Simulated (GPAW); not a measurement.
# Calculated records

**Mg/Au(110): work function by functional and basis**

The cell holds 6 atoms: 5 Au and 1 Mg. Cell: a = 4.080 Å, b = 2.885 Å, c = 25.259 Å, α = 90.0°, β = 90.0°, γ = 90.0°. Vacuum lies along c.

```xyz
6
Lattice="4.0800 0.0000 0.0000 0.0000 2.8850 0.0000 0.0000 0.0000 25.2589" Properties=species:S:1:pos:R:3
Au    0.0000    0.0000    9.0000
Au    2.0400    1.4425   10.4425
Au    0.0000    0.0000   11.8850
Au    2.0400    1.4425   13.4488
Au    0.0000    0.0000   15.1998
Mg    2.0400    1.4425   16.2899
```

```
method                              : GPAW, PAW setups; slab in vacuum (and 2 further levels or steps)
program                             : GPAW 26.7.0
settings of one run                 : mode pw, cutoff 400 eV, PBE, k mesh (8, 11), fermi-dirac smearing, smearing width 0.1 eV, nbands 200, dipole on, probe 6.8 Å
cost                                : 10 runs, 2.2 h in all on 1 thread of Arm Neoverse V2, shared host (the runs of this entry)
notes                               : The in-plane lattice was kept as typed, which isn’t the functional’s own and leaves some strain; spin-orbit coupling and temperature are left out.
work function, upper and lower face : 3.212 and 5.003 eV
dipole along the normal             : 0.116 e Å
```

With plane waves and PBE the work function is 3.21 eV on the upper face and 5.00 eV on the lower. The two faces differ by 1.8 eV, the step that the slab's dipole makes (e p/(ε0 A) gives 1.8 eV), so the dipole layer is needed.

[Logs are printed without paths, hosts, clocks, repeated set-up lines and the standing remarks that a program may print on its own settings, such as how far it seeks lower states.]

[Hosts, paths, dates, database ids (printed as entryN), source tags and the programs' standing remarks are cut or masked in the printed files.]
